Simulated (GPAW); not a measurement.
**Screening of a field by 1T-VO2 monolayer**

Wanted: the out-of-plane polarisability of 1T-VO2 monolayer.

Method: GPAW, PAW setups; layer in a repeated cell with vacuum, relaxation of atoms and in-plane cell, in the first sound run; inputs show where later runs differ, in GPAW 26.7.0.

## Step 1: The starting structure

The cell holds 3 atoms: 2 O and 1 V. Cell: a = 2.965 Å, b = 2.965 Å, c = 20.282 Å, α = 90.0°, β = 90.0°, γ = 120.0°. Vacuum lies along c.

Coordinates:

```cif
data_structure
_symmetry_space_group_name_H-M 'P 1'
_symmetry_Int_Tables_number 1
_cell_length_a 2.9647
_cell_length_b 2.9647
_cell_length_c 20.2816
_cell_angle_alpha 90.000
_cell_angle_beta 90.000
_cell_angle_gamma 120.000
_cell_volume 154.38
loop_
_atom_site_label
_atom_site_type_symbol
_atom_site_fract_x
_atom_site_fract_y
_atom_site_fract_z
_atom_site_occupancy
O1 O 0.66667 0.33333 0.44375 1
V2 V 0.00000 0.00000 0.50000 1
O3 O 0.33333 0.66667 0.55625 1
```

## Step 2: Relaxing the atoms

Forces are removed first; all later runs use this geometry.

File run.py:

```python
import json
import numpy as np
from ase import Atoms
from ase.filters import FrechetCellFilter
from ase.optimize import BFGS
from gpaw import GPAW, PW

slab = Atoms(
    ['O', 'V', 'O'],
    positions=[
        [1.48237, 0.85584, 9.00000],
        [0.00000, 0.00000, 10.14078],
        [-0.00000, 1.71169, 11.28155]],
    cell=[[2.96473, 0.0, 0.0], [-1.48237, 2.56753, 0.0], [0.0, 0.0, 20.2816]],
    pbc=[True, True, True],
    magmoms=[0.0, 1.0, 0.0])

slab.calc = GPAW(mode=PW(600), xc='PBE', kpts={'size': (12, 12, 1), 'gamma': True},
                 occupations={'name': 'fermi-dirac', 'width': 0.05}, nbands='160%',
                 convergence={'density': 1e-05}, maxiter=200,
                 symmetry={'tolerance': 1e-3}, txt='slab.txt')
result = {}
# The in-plane cell is free; stress needs a cell that repeats along all three vectors
path = []
opt = BFGS(FrechetCellFilter(slab, mask=[1, 1, 0, 0, 0, 1]), maxstep=0.2)
opt.attach(lambda: path.append((slab.get_potential_energy(), slab.positions.tolist(), slab.get_forces().tolist())))
result['relaxed'] = bool(opt.run(fmax=0.02, steps=45))
result['path'] = path
result['cell'] = slab.cell.tolist()
print('in-plane lattice', slab.cell.cellpar().round(4)[[0, 1, 5]])
energy = slab.get_potential_energy()
fermi = slab.calc.get_fermi_level()
v = slab.calc.get_electrostatic_potential().mean((0, 1)) - fermi
n = slab.calc.get_pseudo_density().mean((0, 1))
L = slab.cell[2, 2]
z = np.arange(len(v)) * L / len(v)
low, high = slab.positions[:, 2].min(), slab.positions[:, 2].max()
below, above = np.interp([low - 6.8, high + 6.8], z, v)
slopes = [np.interp(x, z, np.gradient(v, z)) for x in (low - 6.8, high + 6.8)]
eps = np.array([[slab.calc.get_eigenvalues(k, s) for k in range(len(slab.calc.get_ibz_k_points()))]
                for s in range(slab.calc.get_number_of_spins())]) - fermi
top, bottom = eps[eps < 0].max(), eps[eps > 0].min()
dipole = slab.get_dipole_moment()[2]
print(f'energy {energy:.4f} eV, Fermi level {fermi:.4f} eV, dipole {dipole:.5f} e A')
print(f'potential 6.8 A off the faces, from the Fermi level: lower {below:.4f} eV, upper {above:.4f} eV')
print(f'slope of the potential there: lower {slopes[0]:.5f}, upper {slopes[1]:.5f} eV/A')
print(f'nearest levels on the mesh: {top:.4f} and {bottom:.4f} eV')
print('magnetic moment', round(slab.get_magnetic_moment(), 3))
result.update(energy=energy, fermi=fermi, dipole=dipole, below=below, above=above, slopes=slopes, edges=[top, bottom],
              z=z.tolist(), v=v.tolist(), n=n.tolist(), positions=slab.positions.tolist(),
              forces=slab.get_forces(apply_constraint=False).tolist(), moments=slab.get_magnetic_moments().tolist())
json.dump(result, open('result.json', 'w'))
```

The run is started by

```bash
$ OMP_NUM_THREADS=1 OPENBLAS_NUM_THREADS=1 python run.py
```

The log of the run:

```text
Step          Energy          fmax
BFGS:    0      -24.704261        2.635812
BFGS:    1      -24.963613        1.978245
BFGS:    2      -25.166011        0.863895
BFGS:    3      -25.219266        0.179385
BFGS:    4      -25.217097        0.077431
BFGS:    5      -25.215922        0.063021
BFGS:    6      -25.211277        0.062899
BFGS:    7      -25.209631        0.028770
BFGS:    8      -25.209644        0.004414
in-plane lattice [  2.8536   2.8536 120.0001]
energy -25.2030 eV, Fermi level -3.8593 eV, dipole -0.00038 e A
potential 6.8 A off the faces, from the Fermi level: lower 6.6286 eV, upper 6.6309 eV
slope of the potential there: lower -0.00070, upper -0.00026 eV/A
nearest levels on the mesh: -0.0045 and 0.0122 eV
magnetic moment 1.0
```

It took 7.4 min on 1 thread of INTEL XEON PLATINUM 8581C at 2.10GHz (Emerald Rapids), shared host; peak memory 0.4 GiB.

Numbers from this step:

```
dipole along the normal                    : -3.81e-4 e·Å
levels nearest the Fermi level on the mesh : -0.004541, 0.01225 eV from the Fermi level
site moments                               : -0.008182, 0.9420, -0.008182 μB
sum of the site moments                    : 0.9256 μB
```

The electrostatic potential energy of an electron (without an applied field's), less the Fermi level, planar mean by z:

| z (Å) | electrostatic potential energy of an electron (without an applied field's), less the Fermi level, planar mean (eV) |
| --- | --- |
| 0.0 | 6.63 |
| 0.5 | 6.63 |
| 1.0 | 6.63 |
| 1.5 | 6.63 |
| 2.0 | 6.63 |
| 2.5 | 6.63 |
| 3.0 | 6.63 |
| 3.5 | 6.63 |
| 4.0 | 6.63 |
| 4.5 | 6.63 |
| 5.0 | 6.63 |
| 5.5 | 6.63 |
| 6.0 | 6.62 |
| 6.5 | 6.62 |
| 7.0 | 6.61 |
| 7.5 | 6.55 |
| 8.0 | 6.19 |
| 8.5 | 3.63 |
| 9.0 | -9.91 |
| 9.5 | -10.2 |
| 10.0 | -18.7 |
| 10.5 | -14.2 |
| 11.0 | -12.1 |
| 11.5 | -2.12 |
| 12.0 | 5.37 |
| 12.5 | 6.44 |
| 13.0 | 6.60 |
| 13.5 | 6.63 |
| 14.0 | 6.63 |
| 14.5 | 6.63 |
| 15.0 | 6.63 |
| 15.5 | 6.63 |
| 16.0 | 6.63 |
| 16.5 | 6.63 |
| 17.0 | 6.63 |
| 17.5 | 6.63 |
| 18.0 | 6.63 |
| 18.5 | 6.63 |
| 19.0 | 6.63 |
| 19.5 | 6.63 |
| 20.0 | 6.63 |

The pseudo valence density, planar mean oscillates, so the rows of the table below give means over windows of 0.5 Å about each position, cut where the curve ends. Its maxima inside the range that stand out by 2 % of the span (Å: e/Å³): 9.13: 1.07, 10.14: 2.13, 11.15: 1.07. Its minima: 9.46: 0.889, 10.82: 0.889.

Table of pseudo valence density, planar mean by z; means over each step:

z (Å), pseudo valence density, planar mean (e/Å³) and a bar:
```
      6.5       0.00 
      7.0       0.00 
      7.5       0.01 
      8.0       0.04 #
      8.5       0.30 #####
      9.0       0.91 ################
      9.5       0.98 #################
     10.0       1.75 ##############################
     10.5       1.32 #######################
     11.0       0.98 #################
     11.5       0.65 ###########
     12.0       0.14 ##
     12.5       0.02 
     13.0       0.00 
     13.5       0.00 
     14.0       0.00
```

Site moment by atom:

```
atom  site moment (μB)
  O1            -0.008
  V2             0.942
  O3            -0.008
```

The relaxation lowered the energy of the cell by 0.506 eV (energies extrapolated to zero smearing; the optimiser's log prints free energies). The largest force left on a free atom is 0.0041 eV/Å.

## Step 3: The slab's potential

The work function is the vacuum plateau of the electrostatic potential less the Fermi level; a dipole layer lets the two faces have plateaus of their own.

This step: GPAW, PAW setups; slab in vacuum (GPAW 26.7.0).

The cell differs from the one that the last finished run ended in (c 20.282 → 20.047 Å).

Changes to run.py since step 2:

```diff
@@ -3,4 +3,2 @@
 from ase import Atoms
-from ase.filters import FrechetCellFilter
-from ase.optimize import BFGS
 from gpaw import GPAW, PW
@@ -10,22 +8,15 @@
     positions=[
-        [1.48237, 0.85584, 9.00000],
-        [0.00000, 0.00000, 10.14078],
-        [-0.00000, 1.71169, 11.28155]],
-    cell=[[2.96473, 0.0, 0.0], [-1.48237, 2.56753, 0.0], [0.0, 0.0, 20.2816]],
-    pbc=[True, True, True],
+        [1.42682, 0.82377, 9.00000],
+        [0.00000, -0.00000, 10.02344],
+        [-0.00000, 1.64755, 11.04687]],
+    cell=[[2.85364, -0.0, 0.0], [-1.42682, 2.47132, 0.0], [0.0, 0.0, 20.0469]],
+    pbc=[True, True, False],
     magmoms=[0.0, 1.0, 0.0])
 
-slab.calc = GPAW(mode=PW(600), xc='PBE', kpts={'size': (12, 12, 1), 'gamma': True},
+slab.calc = GPAW(mode=PW(500), xc='PBE', kpts={'size': (12, 12, 1), 'gamma': True},
                  occupations={'name': 'fermi-dirac', 'width': 0.05}, nbands='160%',
                  convergence={'density': 1e-05}, maxiter=200,
+                 poissonsolver={'dipolelayer': 'xy'},
                  symmetry={'tolerance': 1e-3}, txt='slab.txt')
 result = {}
-# The in-plane cell is free; stress needs a cell that repeats along all three vectors
-path = []
-opt = BFGS(FrechetCellFilter(slab, mask=[1, 1, 0, 0, 0, 1]), maxstep=0.2)
-opt.attach(lambda: path.append((slab.get_potential_energy(), slab.positions.tolist(), slab.get_forces().tolist())))
-result['relaxed'] = bool(opt.run(fmax=0.02, steps=45))
-result['path'] = path
-result['cell'] = slab.cell.tolist()
-print('in-plane lattice', slab.cell.cellpar().round(4)[[0, 1, 5]])
 energy = slab.get_potential_energy()
```

The log of the run:

```text
energy -24.5275 eV, Fermi level -3.8208 eV, dipole -0.00020 e A
potential 6.8 A off the faces, from the Fermi level: lower 6.6239 eV, upper 6.6295 eV
slope of the potential there: lower -0.00098, upper 0.00098 eV/A
nearest levels on the mesh: -0.0059 and 0.0114 eV
magnetic moment 1.0
```

It took 37 s on 1 thread; peak memory 0.24 GiB.

Numbers from this step:

| Item | Value |
| --- | --- |
| dipole along the normal | -2.01e-4 e·Å |
| levels nearest the Fermi level on the mesh | -0.005916, 0.01143 eV from the Fermi level |
| upper work function | 6.629 eV |
| lower work function | 6.624 eV |
| site moments | -0.008339, 0.9423, -0.008339 μB |

Table of electrostatic potential energy of an electron (without an applied field's), less the Fermi level, planar mean by z:

```csv
z (Å),"electrostatic potential energy of an electron (without an applied field's), less the Fermi level, planar mean (eV)"
0.0,6.63
0.5,6.62
1.0,6.62
1.5,6.62
2.0,6.62
2.5,6.62
3.0,6.62
3.5,6.62
4.0,6.62
4.5,6.62
5.0,6.62
5.5,6.62
6.0,6.62
6.5,6.62
7.0,6.60
7.5,6.51
8.0,5.93
8.5,1.92
9.0,-12.6
9.5,-11.1
10.0,-19.8
10.5,-11.8
11.0,-12.9
11.5,0.923
12.0,5.80
12.5,6.50
13.0,6.60
13.5,6.62
14.0,6.62
14.5,6.63
15.0,6.63
15.5,6.63
16.0,6.63
16.5,6.63
17.0,6.63
17.5,6.63
18.0,6.63
18.5,6.63
19.0,6.63
19.5,6.63
```

Pseudo valence density, planar mean against z:

| z (Å) | pseudo valence density, planar mean (e/Å³) |
| --- | --- |
| 0.00 | 0 |
| 0.57 | 0 |
| 1.15 | 0 |
| 1.53 | 0 |
| 2.10 | 0 |
| 2.67 | 0 |
| 3.25 | 0 |
| 3.82 | 0 |
| 4.20 | 0 |
| 4.77 | 0 |
| 5.35 | 5.5e-6 |
| 5.92 | 2.9e-5 |
| 6.49 | 2.0e-4 |
| 7.06 | 0.00157 |
| 7.45 | 0.00643 |
| 8.02 | 0.0599 |
| 8.59 | 0.529 |
| 9.16 | 1.02 |
| 9.74 | 1.45 |
| 10.12 | 2.03 |
| 10.69 | 0.888 |
| 11.26 | 0.848 |
| 11.84 | 0.127 |
| 12.41 | 0.0134 |
| 12.79 | 0.00309 |
| 13.36 | 3.8e-4 |
| 13.94 | 5.0e-5 |
| 14.51 | 8.3e-6 |
| 15.08 | 2.4e-6 |
| 15.66 | 0 |
| 16.04 | 0 |
| 16.61 | 0 |
| 17.18 | 0 |
| 17.76 | 0 |
| 18.33 | 0 |
| 18.71 | 0 |
| 19.28 | 0 |
| 19.86 | 0 |

Force by atom:

```csv
atom,x (eV/Å),y (eV/Å),z (eV/Å),size
O1,0.0000,0.0000,-0.0659,0.0659
V2,0.0000,0.0000,0.0000,0.0000
O3,0.0000,0.0000,0.0659,0.0659
```

The potential is flat to 9.8e-4 eV/Å where it is read, so the vacuum is wide enough.

## Step 4: Field on

A uniform field along the normal polarises the slab; the atoms stay fixed, so this is the electronic response alone.

Changes to run.py since step 3:

```diff
@@ -4,2 +4,3 @@
 from gpaw import GPAW, PW
+from gpaw.external import ConstantElectricField
 
@@ -19,2 +20,3 @@
                  poissonsolver={'dipolelayer': 'xy'},
+                 external=ConstantElectricField(-0.2, [0, 0, 1]),
                  symmetry={'tolerance': 1e-3}, txt='slab.txt')
```

The log of the run:

```text
energy -24.5300 eV, Fermi level -3.8216 eV, dipole -0.02438 e A
potential 6.8 A off the faces, from the Fermi level: lower 6.3149 eV, upper 6.9405 eV
slope of the potential there: lower -0.00097, upper 0.00098 eV/A
nearest levels on the mesh: -0.0055 and 0.0112 eV
magnetic moment 1.0
```

Wall time 2.2 min (1 thread); peak memory 0.43 GiB.

This step gave:

- dipole along the normal: -0.02438 e·Å
- levels nearest the Fermi level on the mesh: -0.005504, 0.01120 eV from the Fermi level
- site moments: -0.008362, 0.9423, -0.008320 μB
- potential below the slab, the applied field's own ramp left out: 6.315 eV from the Fermi level
- potential above the slab, the applied field's own ramp left out: 6.940 eV from the Fermi level

Table of electrostatic potential energy of an electron (without an applied field's), less the Fermi level, planar mean by z:

z (Å), electrostatic potential energy of an electron (without an applied field's), less the Fermi level, planar mean (eV) and a bar from the least value:
```
        0        6.6 ##############################
        1        6.3 #############################
        2        6.3 #############################
        3        6.3 #############################
        4        6.3 #############################
        5        6.3 #############################
        6        6.3 #############################
        7        6.3 #############################
        8        5.6 #############################
        9      -12.8 ########
       10      -19.8 
       11      -12.7 ########
       12        6.1 #############################
       13        6.9 ##############################
       14        6.9 ##############################
       15        6.9 ##############################
       16        6.9 ##############################
       17        6.9 ##############################
       18        6.9 ##############################
       19        6.9 ##############################
```

Force by atom:

```
atom  x (eV/Å)  y (eV/Å)  z (eV/Å)   size
  O1     0.000     0.000    -0.012  0.012
  V2     0.000     0.000    -0.107  0.107
  O3     0.000     0.000     0.122  0.122
```

The dipole is now -0.0244 e Å, against -2.0e-4 in the run without a field.

## Step 5: In a field

Changes to run.py since step 4:

```diff
@@ -20,3 +20,3 @@
                  poissonsolver={'dipolelayer': 'xy'},
-                 external=ConstantElectricField(-0.2, [0, 0, 1]),
+                 external=ConstantElectricField(-0.1, [0, 0, 1]),
                  symmetry={'tolerance': 1e-3}, txt='slab.txt')
```

The log of the run:

```text
energy -24.5282 eV, Fermi level -3.8210 eV, dipole -0.01219 e A
potential 6.8 A off the faces, from the Fermi level: lower 6.4706 eV, upper 6.7833 eV
slope of the potential there: lower -0.00098, upper 0.00098 eV/A
nearest levels on the mesh: -0.0055 and 0.0112 eV
magnetic moment 1.0
```

It took 2.2 min on 1 thread; peak memory 0.43 GiB.

Numbers from this step:

- dipole along the normal: -0.01219 e·Å
- levels nearest the Fermi level on the mesh: -0.005509, 0.01120 eV from the Fermi level
- site moments: -0.008351, 0.9423, -0.008330 μB
- potential below the slab, the applied field's own ramp left out: 6.471 eV from the Fermi level
- potential above the slab, the applied field's own ramp left out: 6.783 eV from the Fermi level

Electrostatic potential energy of an electron (without an applied field's), less the Fermi level, planar mean against z:

```
z (Å)  electrostatic potential energy of an electron (without an applied field's), less the Fermi level, planar mean (eV)
  0.0                                                                                                                6.63
  0.5                                                                                                                6.47
  1.0                                                                                                                6.47
  1.5                                                                                                                6.47
  2.0                                                                                                                6.47
  2.5                                                                                                                6.47
  3.0                                                                                                                6.47
  3.5                                                                                                                6.47
  4.0                                                                                                                6.47
  4.5                                                                                                                6.47
  5.0                                                                                                                6.47
  5.5                                                                                                                6.47
  6.0                                                                                                                6.47
  6.5                                                                                                                6.46
  7.0                                                                                                                6.45
  7.5                                                                                                                6.36
  8.0                                                                                                                5.79
  8.5                                                                                                                1.80
  9.0                                                                                                               -12.7
  9.5                                                                                                               -11.2
 10.0                                                                                                               -19.8
 10.5                                                                                                               -11.7
 11.0                                                                                                               -12.8
 11.5                                                                                                                1.04
 12.0                                                                                                                5.95
 12.5                                                                                                                6.65
 13.0                                                                                                                6.76
 13.5                                                                                                                6.77
 14.0                                                                                                                6.78
 14.5                                                                                                                6.78
 15.0                                                                                                                6.78
 15.5                                                                                                                6.78
 16.0                                                                                                                6.78
 16.5                                                                                                                6.78
 17.0                                                                                                                6.78
 17.5                                                                                                                6.78
 18.0                                                                                                                6.78
 18.5                                                                                                                6.78
 19.0                                                                                                                6.78
 19.5                                                                                                                6.78
```

Force by atom:

| atom | x (eV/Å) | y (eV/Å) | z (eV/Å) | size |
| --- | --- | --- | --- | --- |
| O1 | 0.0000 | -0.0001 | -0.0390 | 0.0390 |
| V2 | 0.0000 | 0.0000 | -0.0538 | 0.0538 |
| O3 | 0.0000 | 0.0001 | 0.0939 | 0.0939 |

The dipole is now -0.0122 e Å, against -2.0e-4 in the run without a field.

(Part 1 of 2 ends here.)

[Logs are printed without paths, hosts, clocks, repeated set-up lines and the standing remarks that a program may print on its own settings, such as how far it seeks lower states.]

[Hosts, paths, dates, database ids (printed as entryN), source tags and the programs' standing remarks are cut or masked in the printed files.]
